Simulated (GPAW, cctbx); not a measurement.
## Bonding in PtPb as X-rays see it

Aim: compute the bonding part of the density of PtPb, find which reflections carry it, and see how it biases an ordinary refinement.

The structure was built from the NiAs structure type, with a starting volume within about 10 % of a database entry's, and then relaxed; it need not be the stable form. All numbers below are calculated.

**1. Relax the structure**

The density hangs on the geometry, so cell and atoms are relaxed first, with the symmetry held. The cutoff is set higher than for the density because stress converges slowly with plane waves.

Settings: GPAW 26.7.0, PBE, 570 eV, 6×6×3 k-points (along the axes of the calculation cell), Fermi–Dirac width 0.1 eV, BFGS to 0.03 eV/Å.

```text
cell
1.0
     3.998604998    0.000000000    0.000000000
    -1.999302499    3.462893508    0.000000000
     0.000000000    0.000000000    5.843443561
Pt Pb
2 2
Direct
0.000000000 0.000000000 0.000000000
0.000000000 0.000000000 0.500000000
0.333333333 0.666666667 0.250000000
0.666666667 0.333333333 0.750000000
```

```console
$ OMP_NUM_THREADS=1 mpirun -n 4 gpaw python run.py > gpaw.log
```

```text
BFGS:    0      -20.769676        2.384932
BFGS:    1      -20.938688        1.950575
BFGS:    2      -21.286656        0.509653
BFGS:    3      -21.311763        0.748973
...
BFGS:    7      -21.475429        0.571342
BFGS:    8      -21.511877        0.108279
BFGS:    9      -21.514290        0.010476
cell  4.3819 4.3819 5.5285  90.00 90.00 120.00
volume 91.932 A^3, largest force 0.000 eV/A, largest stress 0.07 GPa
```

The cell moved far, while the k-mesh and basis were chosen for the start, so the final shape may be somewhat biased.

After 9 steps the volume has changed by +13.6 % and the energy by -0.745 eV; the largest stress left is 0.07 GPa. It took 3.3 min on 4 cores of Arm Neoverse N1 (shared host), peak memory 1 GiB.

Relaxed structure: P6_3/mmc (no. 194), a = 4.3819 Å, b = 4.3819 Å, c = 5.5285 Å, α = 90.00°, β = 90.00°, γ = 120.00°.

| atom | mult. | x | y | z |
| --- | --- | --- | --- | --- |
| Pb1 | 2 | 1/3 | 2/3 | 1/4 |
| Pt1 | 2 | 0 | 0 | 0 |

**2. The all-electron density**

X-rays see the whole electron density, so the PAW density is rebuilt with its core regions. Subtracting spherical free atoms from the same code cancels the cores and leaves the deformation density Δρ, the part due to bonding.

Settings: PBE, 450 eV, 6×6×4 k-points (along the axes of the calculation cell), Fermi–Dirac width 0.1 eV; primitive cell of 4 atoms.

```console
$ OMP_NUM_THREADS=1 mpirun -n 4 gpaw python run.py > gpaw.log
```

```text
|iter:   1|       0s |  -21.846773 | +0.25 |       |
|iter:   2|       2s |  -21.776608 | -1.75 | -1.36 |
|iter:   3|       3s |  -21.353239 | -1.71 | -1.39 |
...
|iter:   8|      12s |  -21.355989c| -6.30 | -4.18c|
|iter:   9|      14s |  -21.355988c| -6.93 | -4.54c|
|iter:  10|      15s |  -21.355988c| -7.48c| -5.20c|
```

```text
grid (48, 48, 56)  electrons 320.000  moved by bonding 0.932 e
deformation density beyond 0.5 A of the nuclei: max 0.085, min -0.301 e/A^3
atom        x       y       z   Voronoi charge  moment
Pb1    0.3333  0.6667  0.2500      0.151       0.00
Pb2    0.6667  0.3333  0.7500      0.151       0.00
Pt3    0.0000  0.0000  0.0000     -0.151       0.00
Pt4    0.0000  0.0000  0.5000     -0.150       0.00
mean inner potential of superposed free atoms 24.988 V
total magnetic moment 0.000 muB
```

Deformation density in a plane through the shortest contact of the Pt atom at the origin, in 0.01 e/Å³ (clipped at ±99); x from -1.6 to 4.4 Å, y from 2.4 down to -2.4 Å:

```text
  .   .   0  -5  -2  -1  -1  -1  -1  -1  -1  -2  -5   0   .   .
  2   3  -3  -2  -1  -1  -1  -1  -1  -1  -1  -1  -2  -3   3   2
 -4  -4   0   2   2   1   0   0   0   0   1   2   2   0  -4  -4
  3   3   4   4   2   2   2   1   1   2   2   2   4   4   3   3
  5   5   1  -2  -2   4   1   3   3   1   4  -2  -2   1   5   5
  3   4  -6 -13   .   6  -5   3   3  -5   6   . -13  -6   4   3
  2   3 -16   .   .   . -17   3   3 -17   .   .   . -16   3   2
  3   4  -5   5   . -13  -6   4   4  -6 -13   .   5  -5   4   3
  3   3   1   4  -2  -2   1   5   5   1  -2  -2   4   1   3   3
  1   1   2   2   2   4   4   3   3   4   4   2   2   2   1   1
  0   0   0   1   2   2   0  -4  -4   0   2   2   1   0   0   0
 -1  -1  -1  -1  -1  -2  -3   2   2  -3  -2  -1  -1  -1  -1  -1
 -1  -1  -1  -1  -2  -5   0   .   .   0  -5  -2  -1  -1  -1  -1
```

Atoms in or within 0.15 Å of the plane: Pt (0.0, 0.0), Pt (2.8, 0.0) Å. Dots mark points within about 0.45 Å of a nucleus; large values next to them are atomic features.

Pt gains most (-0.15 e) and Pb loses most (+0.15 e), which isn't the order of electronegativity: valence and coordination count too, and Voronoi cells cut space at the midplane whatever the atoms' sizes. Along the shortest contact from the Pt atom at the map's origin, Pt–Pt at 2.76 Å, Δρ is +0.06 e/Å³ at the midpoint: a modest build-up. At the midpoints of other shortest contacts it is +0.04 (Pb–Pt, 2.88 Å) e/Å³. Point values carry grid noise of about 0.01 e/Å³. The run needed 10 iterations, 25 s.

**3. From the density to structure factors**

The Fourier components of Δρ, added to those of the free atoms, give the static X-ray structure factors; the Mott–Bethe relation turns them into the Fourier components V of the potential that fast electrons feel.

```text
static structure factors of the conventional cell: F in electrons, V (Mott-Bethe) in volts
   h  k  l      d  |F| table  |F| free   |F| DFT   change   |V| free  |V| DFT  change %
   1  0  0  3.7948    68.437    68.374    68.491    0.117     4.040    3.956     -2.1
   1  0  1  3.1287   126.155   126.075   126.037   -0.038     7.786    7.804      0.2
   0  0  2  2.7642     6.536     6.546     6.633    0.087     0.554    0.521     -6.0
   1  0  2  2.2343   196.360   196.254   195.974   -0.280    10.391   10.460      0.7
   1  1  0  2.1909   262.557   262.428   261.941   -0.487    13.779   13.895      0.8
   2  0  0  1.8974    58.130    58.023    57.633   -0.389     2.868    2.938      2.4
   2  0  1  1.7947   109.662   109.643   109.608   -0.035     5.201    5.206      0.1
   1  1  2  1.7170     6.236     6.357     6.559    0.202     0.241    0.212    -12.3
   1  0  3  1.6577   106.674   106.657   106.692    0.035     4.846    4.841     -0.1
   2  0  2  1.5643   174.701   174.545   174.536   -0.009     7.742    7.743      0.0
   2  1  0  1.4343    52.215    52.102    51.984   -0.119     2.246    2.258      0.5
   2  1  1  1.3884    99.495    99.466    99.514    0.049     4.090    4.086     -0.1
   0  0  4  1.3821   223.363   223.216   223.299    0.083     9.218    9.210     -0.1
   2  0  3  1.3220    97.400    97.365    97.423    0.058     3.892    3.886     -0.1
```

The largest X-ray change is -0.49 e on 110, 0.2 % of |F|. For electrons V goes as (Z − F)/g², so a change of F counts against Z − F, which is small at low angle and wherever the atoms' terms cancel: |V| of 112 moves by -12.3 % (0.24 to 0.21 V) against +3.2 % in |F|. The tabulated Hartree–Fock atoms differ from the free DFT atoms by up to 0.16 e, so the choice of reference atom matters too.

**4. Convergence**

Cutoff and k-mesh: one is changed at a time, to find what the result needs.

```
         run  ΔF 110 (e)  ΔF 200 (e)  ΔF 102 (e)  q(Pt) (e)  moved (e)  time
450 eV 6×6×4      -0.487      -0.389      -0.280     -0.150      0.932  25 s
250 eV 6×6×4      -0.512      -0.408      -0.304     -0.147      1.105  13 s
350 eV 6×6×4      -0.492      -0.393      -0.285     -0.150      0.951  18 s
750 eV 6×6×4      -0.484      -0.391      -0.282     -0.151      0.964  62 s
450 eV 2×2×2      -0.507      -0.380      -0.310     -0.136      0.986  14 s
450 eV 3×3×2      -0.537      -0.398      -0.260     -0.154      0.988  24 s
```

Within 0.01 e of the base on all three: 350 eV 6×6×4 and 750 eV 6×6×4. The largest error, 0.050 e, comes with 450 eV 3×3×2. The moved charge is off by up to 19 % among these runs. Times are from shared hosts.

**5. Refining ordinary atoms against data with bonding**

Routine crystallography fits spherical atoms. To see the bias, intensities are simulated from tabulated atoms plus the DFT change ΔF, so that bonding alone can misfit (5616 reflections of the full sphere, merged to the counts below, to 0.4 Å, 0.5 % proportional noise plus counting noise, assumed isotropic U as listed, Δρ smeared by the mean U) and refined with cctbx over different ranges.

```csv
range,data,R1,GooF,U Pb1 (true 0.0069),U Pt1 (true 0.0071),largest shift (Å),"Δρ max, min (e/Å³)"
all data,317,0.0026,0.94,0.0069,0.0071,0.0000,"0.38, -0.39"
"low resolution, d > 0.84",44,0.0016,0.98,0.0069,0.0071,0.0000,"0.12, -0.15"
"high order, d < 0.75",258,0.0033,0.94,0.0069,0.0071,0.0000,"0.37, -0.40"
"occupancies free, d > 0.7",71,0.0017,0.93,0.0069,0.0071,0.0000,"0.23, -0.15"
```

With all data GooF is 0.94, so at this noise the bonding hardly shows; the top residual peak, near noise level, lies 1.22 Å from Pb and 1.90 Å from Pt. No U is off by more than 3 s.u. at low resolution. Symmetry fixes every coordinate, so the shifts are zero by construction. With Pb1 held at 1 and the scale free, the other occupancies refine to Pt1 0.999(0.001), within three s.u. of full.

**6. Answer**

Bonding moves 0.93 e in the primitive cell of PtPb and changes the structure factors of the conventional cell in the table above by at most 0.49 e (110, 0.2 %), and among reflections above 2 % of the strongest by up to 3.2 % (112). The shortest bond, Pt–Pt, has Δρ = +0.06 e/Å³ at its midpoint. Within 0.01 e of the base on all three: 350 eV 6×6×4 and 750 eV 6×6×4. The largest error, 0.050 e, comes with 450 eV 3×3×2. The moved charge is off by up to 19 % among these runs. With all data GooF is 0.94, so at this noise the bonding hardly shows. Limits: static density, frozen cores, no spin–orbit coupling.

[Outputs are excerpts: Python notices, other lines and further rows are left out; steps that failed or that the build refused (PBEsol, TPSS) are not shown.]

[Logs are printed without paths, hosts, clocks, repeated set-up lines and the standing remarks that a program may print on its own settings, such as how far it seeks lower states.]
